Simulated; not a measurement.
### I(V) of Pt(100) / 4.5 Å vacuum / Al(100)

The cell holds 25 atoms: 13 Pt and 12 Al. Its edges and angles: a = 2.773 Å, b = 2.773 Å, c = 65.750 Å, α = 90.0°, β = 90.0°, γ = 90.0°. It derives from Pt and Al. Regions: left lead, 13 atoms (13 Pt); right lead, 12 atoms (12 Al). Vacuum lies along c.

* method: plane-wave DFT, LDA, PAW files; density and current solved under bias between two reservoirs (Landauer), atoms on ideal sites; PAW set soft_1 (and 1 further level or step)
* program: unnamed code
* settings of one run: cutoff 420 eV, 7×7×1 k-mesh, Fermi-Dirac occupations, smearing width 0.1 eV, left face Pt(100), right face Al(100), gap 4.5 A, plane to plane, PAW set soft 1
* cost: 1 run, 12 min in all on 4 threads of Arm Neoverse V2, shared host (the runs of this entry)
* notes: The program’s warnings: xc potential rough in thin density. Spin-orbit coupling is left out, which matters for Pt.
* conductance at 0 V: 1.1e14 S/m²
* current density at -0.6 V: -5.60e13 A/m²
* current density at -0.3 V: -2.96e13 A/m²
* current density at 0.3 V: 3.91e13 A/m²
* current density at 0.6 V: 8.73e13 A/m²
* voltage drop at 0.6 V: 0.563 V

The junction passes 8.7e13 A/m² at 0.6 V and has a conductance of 1.1e14 S/m² at 0 V. With 0.11 G0 per surface cell the junction lies between tunnelling and contact.

[Hosts, paths, dates, database ids (printed as entryN), source tags and the programs' standing remarks are cut or masked in the printed files.]
